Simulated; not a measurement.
# Stack of 2H-MoSe2 under 2H-VSSe, unshifted in a perpendicular field

Aim: how the stack of 2H-MoSe2 under 2H-VSSe, unshifted screens a field along its normal, and what the field does to its bands. A positive field points along +c.

Calculated with an electronic-structure code; plane-wave DFT, PBE-D3(BJ), built-in PAW, in the first sound run; inputs show where later runs differ.

### Step 1. The starting structure

The cell holds 6 atoms: 3 Se, 1 Mo, 1 V and 1 S. Its edges and angles: a = 3.285 Å, b = 3.285 Å, c = 50.997 Å, α = 90.0°, β = 90.0°, γ = 120.0°. Regions: layer 1: 2H-MoSe2, 3 atoms (2 Se and 1 Mo); layer 2: 2H-VSSe, 3 atoms (1 Se, 1 V and 1 S). Vacuum lies along c.

### Step 2. Relaxing the slab

The starting cell is a guess, so the in-plane lattice and the atoms are relaxed first, with the slab cut off from its images along the normal.

input.yaml

```yaml
crystal:
  lattice:
    - [3.285, 0.0, 0.0]
    - [-1.6425, 2.8448934514, 0.0]
    - [0.0, 0.0, 50.9971564625]
  atoms:
    - { symbol: Se, position: [0.3333333333, 0.6666666667, 0.4019831971] }
    - { symbol: Mo, position: [0.0, 0.0, 0.4366033987] }
    - { symbol: Se, position: [0.3333333333, 0.6666666667, 0.4712236003] }
    - { symbol: Se, position: [0.3333333333, 0.6666666667, 0.5320113033] }
    - { symbol: V, position: [0.0, 0.0, 0.5672178131], spin: 1.0 }
    - { symbol: S, position: [0.3333333333, 0.6666666667, 0.5980168029] }
  periodic: [true, true, false]
magnetization:
  spin_polarized: true
kpoints:
  mp_grid: { grid: [12, 12, 1] }
hamiltonian:
  xc: pbe
  dispersion: d3bj
scf:
  occupations: { method: fermi_dirac, width: 0.05 }
  convergence: { dr2_threshold: 1.0e-09 }
relax:
  f_tol: 0.004
  max_steps: 90
  cell: {}
output:
  write_potential: true
  write_density: true
  volumetric_format: npy
```

Command:

```
$ dft run input.yaml --threads 4 --pin off --max-ram 12288MiB --backend cpu --events-out ev --progress --plain --runs-dir out
```

Numbers of over 12 decimals in the logs are rounded to 6 here.

What it wrote:

```text
Warning: relax.cell: scf.convergence.dr2_threshold = 1e-9 eV is looser than the 1.50042662095e-10 eV advised for a relaxation that steers and ends on the stress (1e-10 eV for each atom of the cell: 6, times the square of relax.cell.stress_2d_tol = 0.05 N/m over 20.0 Å (the atoms' height at the walk's start and 5 Å past either face), 2.500e-2 GPa, over a crystal's default 0.05). What an SCF threshold leaves in a stress goes as its square root, and in the free energy as the threshold itself, and one threshold admits the most on a small cell: [figures from the program's tests cut] Set scf.convergence.dr2_threshold to 1.50042662095e-10 eV or tighter. [rest of the remark cut]
Engine: dft, x86_64-unknown-linux-gnu
Pseudopotentials: kind: paw
Pseudopotential: Se, paw, valence charge 16, recommended cutoff 420 eV (normal), Se.paw
Pseudopotential: Mo, paw, valence charge 14, recommended cutoff 420 eV (normal), Mo.paw
Pseudopotential: V, paw, valence charge 13, recommended cutoff 420 eV (normal), V.paw
Pseudopotential: S, paw, valence charge 6, recommended cutoff 420 eV (normal), S.paw
Functional definition: PBE
  parameter kappa = 0.804
  parameter beta = 0.066725
  exchange = pbe_x(kappa = kappa, mu = beta*pi^2/3)
  correlation = pbe_c(beta = beta)
Crystal: 6 atoms, lattice volume = 476.593 Å³
Basis set: ecut = 420 eV, 9507 PW (Γ), exchange–correlation on 48×48×720 points (8 copies of the dense FFT grid, shifted against one another)
Bands: 50, of which v1, the nominal top of the filled ones, is band 41 counted from 1 (40 counted from 0)
Symmetry: 6 space group operations
Space group: P3m1 (ITA 156), of the structure as read, at distance tolerance 7.8e-5 Å
Magnetic group: BNS 156.49 (UNI 1279), of the structure as read, at distance tolerance 7.8e-5 Å
k-points: 19 of 144 (time reversal used)
Non-local potential: Se, projectors of the file, l = 0: 2, l = 1: 2, l = 2: 3, l = 3: 1
Non-local potential: Mo, projectors of the file, l = 0: 3, l = 1: 2, l = 2: 2, l = 3: 1
Non-local potential: V, projectors of the file, l = 0: 3, l = 1: 2, l = 2: 3, l = 3: 1
Non-local potential: S, projectors of the file, l = 0: 2, l = 1: 2, l = 2: 2
PAW form: soft (Blöchl's): semilocal exchange-correlation on the pseudo side does not see the compensation charge
PAW one-centre angular grid: Se, 590 points (default); XC on 64 Gauss nodes
PAW one-centre angular grid: Mo, 590 points (default); XC on 64 Gauss nodes
PAW one-centre angular grid: V, 590 points (default); XC on 64 Gauss nodes
PAW one-centre angular grid: S, 110 points (default); XC on 64 Gauss nodes
Initial density: superposition of atomic densities (neutral atoms: chi_scale 0, normalization atom)
Starting moments: Σ|m| = 1 μB on 1 of 6 sites
Initial wavefunctions: pseudopotential atomic-orbital guess
Functional: x = pbe(κ = 0.804, μ = 0.219515), c = pbe(β = 0.066725)
SCF iter   1: F=—  HF=-25185.738399 eV  |F-HF|=—  |Δ(HF+E_count)|=         —  Δρ=1.82e-2 (↑1.82e-2 ↓1.62e-2)  dr2=2.18e1  dr2_m=6.49e-2  M=0.521 μB ∫|m|=0.951 μB  β_m=0.30  ethr=3.10e-3  ⟨swp⟩=17.7  Hψ=11819  notcnv=0  defer=9
Mixer restart at iter 1: flushing history
preconditioner: auto → LDOS  [metal: Δε(μ)=0.010 eV  Ē_g=7.975 eV  σ=0.050 eV  W_gap=0.05  n_scr=32 (ndim 8)  ℏωp=10.1 eV  f_vac=0.730  D(μ)=3.43/eV (n_scr^D=18)]
spin=Collinear: LDOS preconditioning applied to the charge; magnetization (m = ρ↑ − ρ↓) channel mixes plain (no charge-response kernel on spin).
SCF iter   2: F=—  HF=-25184.150653 eV  |F-HF|=—  |Δ(HF+E_count)|=    1.59e0  Δρ=9.91e-3 (↑9.91e-3 ↓9.67e-3)  dr2=7.41e0  dr2_m=1.34e-2  M=0.708 μB ∫|m|=0.997 μB  β_m=0.45  ethr=3.10e-3  ⟨swp⟩=2.9  Hψ=3683  notcnv=0  defer=53
SCF iter   3: F=—  HF=-25183.695323 eV  |F-HF|=—  |Δ(HF+E_count)|=   4.55e-1  Δρ=3.10e-3 (↑2.85e-3 ↓3.10e-3)  dr2=1.38e-1  dr2_m=5.21e-3  M=0.878 μB ∫|m|=1.092 μB  β_m=0.53  ethr=3.10e-3  ⟨swp⟩=2.8  Hψ=3083  notcnv=0  defer=53
SCF iter   4: F=—  HF=-25183.767501 eV  |F-HF|=—  |Δ(HF+E_count)|=         —  Δρ=2.68e-3 (↑2.52e-3 ↓2.68e-3)  dr2=1.67e-1  dr2_m=1.68e-2  M=0.969 μB ∫|m|=1.282 μB  β_m=0.53  ethr=1.70e-4  ⟨swp⟩=3.9  Hψ=4400  notcnv=0  defer=41
SCF iter   5: F=—  HF=-25183.772473 eV  |F-HF|=—  |Δ(HF+E_count)|=         —  Δρ=1.70e-3 (↑1.61e-3 ↓1.70e-3)  dr2=2.05e-1  dr2_m=6.34e-3  M=0.980 μB ∫|m|=1.339 μB  β_m=0.53  ethr=1.70e-4  ⟨swp⟩=3.9  Hψ=3576  notcnv=0  defer=41
SCF iter   6: F=—  HF=-25183.810520 eV  |F-HF|=—  |Δ(HF+E_count)|=   3.80e-2  Δρ=2.18e-3 (↑2.18e-3 ↓1.97e-3)  dr2=6.48e-1  dr2_m=3.09e-3  M=0.988 μB ∫|m|=1.372 μB  β_m=0.36  ethr=1.70e-4  ⟨swp⟩=4.3  Hψ=4068  notcnv=0  defer=40  recentre
SCF iter   7: F=—  HF=-25183.763185 eV  |F-HF|=—  |Δ(HF+E_count)|=   4.73e-2  Δρ=8.97e-4 (↑8.97e-4 ↓8.87e-4)  dr2=2.55e-2  dr2_m=2.90e-3  M=0.986 μB ∫|m|=1.364 μB  β_m=0.47  ethr=1.70e-4  ⟨swp⟩=4.0  Hψ=3560  notcnv=0  defer=39
SCF iter   8: F=—  HF=-25183.763859 eV  |F-HF|=—  |Δ(HF+E_count)|=   6.75e-4  Δρ=5.51e-4 (↑4.17e-4 ↓5.51e-4)  dr2=2.26e-2  dr2_m=4.07e-4  M=0.988 μB ∫|m|=1.388 μB  β_m=0.35  ethr=3.15e-5  ⟨swp⟩=2.7  Hψ=3116  notcnv=0  defer=40
SCF iter   9: F=—  HF=-25183.762649 eV  |F-HF|=—  |Δ(HF+E_count)|=   1.21e-3  Δρ=1.33e-4 (↑1.33e-4 ↓1.28e-4)  dr2=9.15e-4  dr2_m=2.94e-5  M=0.990 μB ∫|m|=1.404 μB  β_m=0.31  ethr=2.79e-5  ⟨swp⟩=2.5  Hψ=2482  notcnv=0  defer=40
SCF iter  10: F=—  HF=-25183.762654 eV  |F-HF|=—  |Δ(HF+E_count)|=         —  Δρ=8.29e-5 (↑8.29e-5 ↓8.04e-5)  dr2=2.60e-4  dr2_m=1.27e-5  M=0.990 μB ∫|m|=1.408 μB  β_m=0.31  ethr=1.13e-6  ⟨swp⟩=2.8  Hψ=2814  notcnv=0  defer=40
SCF iter  11: F=—  HF=-25183.762649 eV  |F-HF|=—  |Δ(HF+E_count)|=   5.14e-6  Δρ=5.68e-5 (↑5.68e-5 ↓5.18e-5)  dr2=1.26e-4  dr2_m=5.19e-6  M=0.990 μB ∫|m|=1.410 μB  β_m=0.64  ethr=3.22e-7  ⟨swp⟩=1.9  Hψ=2314  notcnv=0  defer=40
SCF iter  12: F=—  HF=-25183.762673 eV  |F-HF|=—  |Δ(HF+E_count)|=   2.42e-5  Δρ=2.41e-5 (↑2.22e-5 ↓2.41e-5)  dr2=3.33e-5  dr2_m=3.98e-7  M=0.990 μB ∫|m|=1.412 μB  β_m=0.59  ethr=1.55e-7  ⟨swp⟩=2.9  Hψ=2804  notcnv=0  defer=40
SCF iter  13: F=—  HF=-25183.762676 eV  |F-HF|=—  |Δ(HF+E_count)|=   3.19e-6  Δρ=1.38e-5 (↑1.38e-5 ↓1.03e-5)  dr2=5.40e-6  dr2_m=1.47e-7  M=0.990 μB ∫|m|=1.413 μB  β_m=0.52  ethr=4.12e-8  ⟨swp⟩=2.9  Hψ=2975  notcnv=0  defer=40
SCF iter  14: F=—  HF=-25183.762676 eV  |F-HF|=—  |Δ(HF+E_count)|=   2.27e-7  Δρ=4.57e-6 (↑4.20e-6 ↓4.57e-6)  dr2=2.27e-7  dr2_m=5.31e-8  M=0.990 μB ∫|m|=1.413 μB  β_m=0.53  ethr=6.67e-9  ⟨swp⟩=3.1  Hψ=3119  notcnv=0  defer=40
[...]
relax step   5: F+E_penalty+E_count = -25184.32512333 eV  Δ(F+E_penalty+E_count) = -9.359e-4 eV  max|allowed force component| = 1.259e-2 eV/Å  Δτ_max = 0.0058 Å  P = -0.033 N/m  Ω = 466.524 Å³  energy of the carried Pulay correction = +3.236e-4 eV  fix = [c, alpha, beta]  reactions: c -0.000 N/m  (12 SCF iters, accepted)
[...]
relax step   6: F+E_penalty+E_count = -25184.32513620 eV  Δ(F+E_penalty+E_count) = -1.287e-5 eV  max|allowed force component| = 4.020e-3 eV/Å  Δτ_max = 0.0023 Å  P = -0.000 N/m  Ω = 466.433 Å³  energy of the carried Pulay correction = +3.265e-4 eV  fix = [c, alpha, beta]  reactions: c -0.000 N/m  (8 SCF iters, accepted)
[...]
relax step   7: F+E_penalty+E_count = -25184.32513677 eV  Δ(F+E_penalty+E_count) = -5.663e-7 eV  max|allowed force component| = 1.093e-4 eV/Å  Δτ_max = 0.0003 Å  P = +0.000 N/m  Ω = 466.427 Å³  energy of the carried Pulay correction = +3.267e-4 eV  fix = [c, alpha, beta]  reactions: c +0.000 N/m  (7 SCF iters, accepted)
Initial wavefunctions: pseudopotential atomic-orbital guess (no wavefunctions were taken with the density)
iter 1 solved again at ethr=1.60e-7 eV; its pass at ethr=3.10e-3 eV (dr2=1.30e-4 eV) is discarded
SCF iter   1: F=—  HF=-25184.324895 eV  |F-HF|=—  |Δ(HF+E_count)|=         —  Δρ=6.83e-6 (↑6.58e-6 ↓6.83e-6)  dr2=2.55e-7  dr2_m=2.02e-9  M=0.902 μB ∫|m|=1.124 μB  β_m=0.65  ethr=1.60e-7  ⟨swp⟩=6.8  Hψ=20268  notcnv=0
spin=Collinear: LDOS preconditioning applied to the charge; magnetization (m = ρ↑ − ρ↓) channel mixes plain (no charge-response kernel on spin).
SCF iter   2: F=—  HF=-25184.324775 eV  |F-HF|=—  |Δ(HF+E_count)|=   1.19e-4  Δρ=2.64e-6 (↑2.64e-6 ↓2.62e-6)  dr2=1.55e-7  dr2_m=3.49e-10  M=0.902 μB ∫|m|=1.124 μB  β_m=0.50  ethr=3.14e-10  ⟨swp⟩=4.7  Hψ=5595  notcnv=0
SCF iter   3: F=—  HF=-25184.324775 eV  |F-HF|=—  |Δ(HF+E_count)|=   2.84e-8  Δρ=1.75e-6 (↑1.75e-6 ↓1.68e-6)  dr2=1.91e-7  dr2_m=1.67e-10  M=0.902 μB ∫|m|=1.124 μB  β_m=0.41  ethr=1.92e-10  ⟨swp⟩=3.0  Hψ=2806  notcnv=0
SCF iter   4: F=—  HF=-25184.324775 eV  |F-HF|=—  |Δ(HF+E_count)|=  3.49e-10  Δρ=9.19e-7 (↑9.19e-7 ↓9.07e-7)  dr2=8.12e-8  dr2_m=3.59e-11  M=0.902 μB ∫|m|=1.124 μB  β_m=0.34  ethr=1.92e-10  ⟨swp⟩=2.8  Hψ=2601  notcnv=0
SCF iter   5: F=—  HF=-25184.324775 eV  |F-HF|=—  |Δ(HF+E_count)|=   1.10e-8  Δρ=5.52e-7 (↑5.52e-7 ↓5.43e-7)  dr2=1.19e-8  dr2_m=1.72e-11  M=0.902 μB ∫|m|=1.124 μB  β_m=0.30  ethr=1.00e-10  ⟨swp⟩=2.4  Hψ=2538  notcnv=0
SCF iter   6: F=—  HF=-25184.324775 eV  |F-HF|=—  |Δ(HF+E_count)|=   1.22e-8  Δρ=2.75e-7 (↑2.75e-7 ↓2.49e-7)  dr2=2.15e-9  dr2_m=8.31e-12  M=0.902 μB ∫|m|=1.124 μB  β_m=0.30  ethr=1.47e-11  ⟨swp⟩=3.0  Hψ=2679  notcnv=0
SCF iter   7: F=—  HF=-25184.324775 eV  |F-HF|=—  |Δ(HF+E_count)|=   1.48e-8  Δρ=1.37e-7 (↑1.37e-7 ↓1.16e-7)  dr2=2.49e-10  dr2_m=3.24e-12  M=0.902 μB ∫|m|=1.124 μB  β_m=0.41  ethr=2.66e-12  ⟨swp⟩=2.3  Hψ=2574  notcnv=0
SCF iter   8: F=-25184.324775 eV  HF=-25184.324775 eV  |F-HF|=1.98e-9  |Δ(HF+E_count)|=   1.05e-8  Δρ=3.88e-8 (↑3.88e-8 ↓2.65e-8)  dr2=1.03e-11  dr2_m=9.95e-13  M=0.902 μB ∫|m|=1.124 μB  ethr=1.00e-12  ⟨swp⟩=12.8  Hψ=13212  notcnv=0
SCF 8 converged in 8 iterations: F = -25184.324775 eV  dr2 = 1.03e-11
relax step   8: F+E_penalty+E_count = -25184.32477549 eV  Δ(F+E_penalty+E_count) = +3.613e-4 eV  max|allowed force component| = 1.124e-4 eV/Å  Δτ_max = 0.0000 Å  P = +0.004 N/m  Ω = 466.427 Å³  fix = [c, alpha, beta]  reactions: c +0.000 N/m  stress off target by 4.16e-3 N/m on what of the cell is left free  SCF on the basis re-selected at this cell (its energy is not comparable with the rows above)  (8 SCF iters)
basis re-selected at this cell: Δ(F+E_penalty+E_count) = +3.613e-4 eV, ΔP = +0.004 N/m vs the last step (what re-selecting the basis moved, of the pressure what is left beyond the Pulay correction that the steps carried, after the strain that the cell walked since its last selection, with what the two solves' SCF thresholds leave and, on support functions, any second-order correction that the steps lacked; it is no m [...]
WARN: The output density's exchange-correlation potential varies sharply where the density is thin. Do not read a vacuum level from v_tot or v_xc, or from such a field of the output density. On a cell that repeats whose density bears no net charge and no dipole along the vacuum's axis use v_es (v_loc + v_h of the components); under efield.dipole_correction with no amplitude use v_es + v_field, which holds any externa [...]
SCF converged after 8 iterations
Magnetization: 0.9022 μB (40.9511 up, 40.0489 down)
Absolute magnetization: 1.1203 μB (∫|ρ↑−ρ↓|, with the PAW one-centre terms)
Spin contamination: 0.0239 ħ² per cell (⟨S²⟩ above its minimum at these occupations)
Per-site moments (μB) at R_I (Å): [(7.922457450017794e-5, 1.040681), (-0.000829958, 1.040548), (-0.000189822, 1.040548), (-0.051161, 1.030817), (0.754374, 0.969667), (-0.0059768, 0.969667)]
Free energy (F): -25184.324775 eV
Harris-Foulkes:  -25184.324775 eV  (|F-HF|=1.98e-9)
Internal energy: -25184.315015 eV  (E = F + TS)
E sigma→0 (E₀):  -25184.319895 eV
Entropy (-TS):   -0.009760 eV (-1.627 meV/atom)
Fermi energy:    -5.473024 eV
--- Per-component energies (eV) ---
  E_band       = -2733.354349
  E_kinetic    = 1242.760090
  E_local      = -577321.246557  (includes V_loc(G=0)·N_el)
  E_nonlocal   = -1661.152963
  E_hartree    = 287737.402246
  E_xc         = -725.523372
  E_vxc        = -778.816464  (∫ρ·V_xc dr)
  E_paw        = -10648.173473  (= ΣΔE_a)
  E_vpaw       = 310.298791  (= ΣTr[D̂ρ^β])
  E_aug_tail   = -0.001513  (compensation charges beyond the density's cutoff)
  E_ewald      = 276193.849442
  E_disp       = -2.228915  (pairwise vdW)
  E_smearing   = -0.009760  (= −TS)
  E_closure    = -0.000000  (closes the sum)
  Σ components = -25184.324775   (vs F -25184.324775, Δ=0.00e0)
--- Forces (eV/Å), atoms counted from 1 ---
  atom   1  Se     0.00000000     0.00000000     0.00001410
  atom   2  Mo     0.00000000    -0.00000000    -0.00011150
  atom   3  Se     0.00000000     0.00000000     0.00005452
  atom   4  Se     0.00000000     0.00000000    -0.00006156
  atom   5  V      0.00000000    -0.00000000    -0.00000826
  atom   6  S      0.00000000     0.00000000     0.00011235
  max |Σ_I F_I| component: 3.42e-7 eV/Å
--- 2D stress c σ (N/m, compression-positive) ---
        0.004156       0.000000       0.000000
       -0.000000       0.004156       0.000000
        0.000000       0.000000       0.000000
  P = ½ c Tr σ = 0.0042 N/m
--- Band table (eV; the first three rows and the last of 38) ---
  k-point 0 ↑: bands = [... 37 lower, -6.4004, -6.4004, -5.9100, -5.3765, -3.0039, -3.0039, -2.7490, -2.7490, ... 5 higher]
  k-point 1 ↑: bands = [... 37 lower, -6.5027, -6.3721, -5.8957, -5.4283, -3.2303, -3.1520, -3.0137, -2.8401, ... 5 higher]
  k-point 2 ↑: bands = [... 37 lower, -6.7104, -6.4076, -6.0200, -5.6293, -3.8661, -3.4606, -3.4014, -3.3341, ... 5 higher]
  k-point 18 ↓: bands = [... 37 lower, -7.8434, -6.8350, -5.5580, -4.8330, -3.8954, -3.7869, -3.1738, -2.9081, ... 5 higher]
  the weakly bound empty levels are not read free of the cell's end (no_gap_told)
--- Relaxed structure (7 steps of the walk, 7 accepted, 1 SCFs on fresh bases) ---
  F+E_penalty+E_count = -25184.32477549 eV   max|allowed force component| = 1.124e-4 eV/Å   (the final SCF, on the basis selected at the relaxed cell)
  cell:  # Å, volume = 466.4266 Å³
    - [3.249775, 0, 0]
    - [-1.624888, 2.814388, 0]
    - [0, 0, 50.9971564625]
  atoms:
    - { symbol: Se, position: [0.333333, 0.666667, 0.400457] }
    - { symbol: Mo, position: [-7.06490954343505e-18, -3.700743415524893e-17, 0.433529] }
    - { symbol: Se, position: [0.333333, 0.666667, 0.466591] }
    - { symbol: Se, position: [0.333333, 0.666667, 0.537992] }
    - { symbol: V, position: [7.217218691591055e-18, -3.700743415524895e-17, 0.570358] }
    - { symbol: S, position: [0.333333, 0.666667, 0.598128] }
```

The job ended after 3 min (4 threads of Intel Xeon Platinum 8488C (Sapphire Rapids), shared host; peak memory 1.4 GiB).

Step by step:

| step | energy less that of the first step (eV) | largest force component (eV/Å) | volume (Å³) |
| --- | --- | --- | --- |
| 1 | 0.0000 | 2.2653 | 476.59 |
| 2 | -0.5057 | 0.6351 | 474.06 |
| 3 | -0.5484 | 0.4812 | 470.50 |
| 4 | -0.5615 | 0.0989 | 467.97 |
| 5 | -0.5624 | 0.0126 | 466.52 |
| 6 | -0.5625 | 0.0040 | 466.43 |
| 7 | -0.5625 | 0.0001 | 466.43 |
| 8* | -0.5621 | 0.0001 | 466.43 |

Relaxation steps marked * repeat the geometry before them on a plane-wave basis chosen anew for their cell, so energy and pressure can jump there.

Forces are held to the 6 operations that the run works with; a distortion that breaks them can't arise in this run.

| cell as run | before | after | change |
| --- | --- | --- | --- |
| a (Å) | 3.285 | 3.250 | -1.1 % |
| b (Å) | 3.285 | 3.250 | -1.1 % |

The atoms that moved most (Å, along periodic axes as changes of fractional coordinates times the final cell, across vacuum about the mean position):

| atom | dx | dy | dz | length |
| --- | --- | --- | --- | --- |
| Se4 | 0.000 | 0.000 | 0.305 | 0.305 |
| Se3 | 0.000 | 0.000 | -0.236 | 0.236 |
| V5 | 0.000 | 0.000 | 0.160 | 0.160 |
| Mo2 | 0.000 | 0.000 | -0.157 | 0.157 |
| Se1 | 0.000 | 0.000 | -0.078 | 0.078 |
| S6 | 0.000 | 0.000 | 0.006 | 0.006 |

The relaxed structure:

```xyz
6
Lattice="3.2498 0.0000 0.0000 -1.6249 2.8144 0.0000 0.0000 0.0000 50.9972" Properties=species:S:1:pos:R:3
Se    0.0000    1.8763   20.4222
Mo    0.0000    0.0000   22.1088
Se    0.0000    1.8763   23.7948
Se    0.0000    1.8763   27.4361
V     0.0000    0.0000   29.0867
S     0.0000    1.8763   30.5028
```

Numbers from this step:

```yaml
energy_at_zero_smearing: -25184.3199 eV
total_moment: 0.9022 μB
site_moments: 7.92e-5, -8.30e-4, -1.90e-4, -0.05116, 0.7544, -0.005977 μB
```

Site moment by atom:

| atom | site moment (μB) |
| --- | --- |
| Se1 | 0.000 |
| Mo2 | -0.001 |
| Se3 | 0.000 |
| Se4 | -0.051 |
| V5 | 0.754 |
| S6 | -0.006 |

The lattice constant a goes from 3.285 to 3.250 Å.

(Part 1 of 4 ends here.)

[Logs are printed without paths, hosts, clocks, repeated set-up lines and the standing remarks that a program may print on its own settings, such as how far it seeks lower states.]

[Hosts, paths, dates, database ids (printed as entryN), source tags and the programs' standing remarks are cut or masked in the printed files.]

[Maps of the electrostatic potential energy from the program leave out the sawtooth potential of an applied field or a dipole correction, so their vacuum need not be flat; planar profiles and work functions include it.]
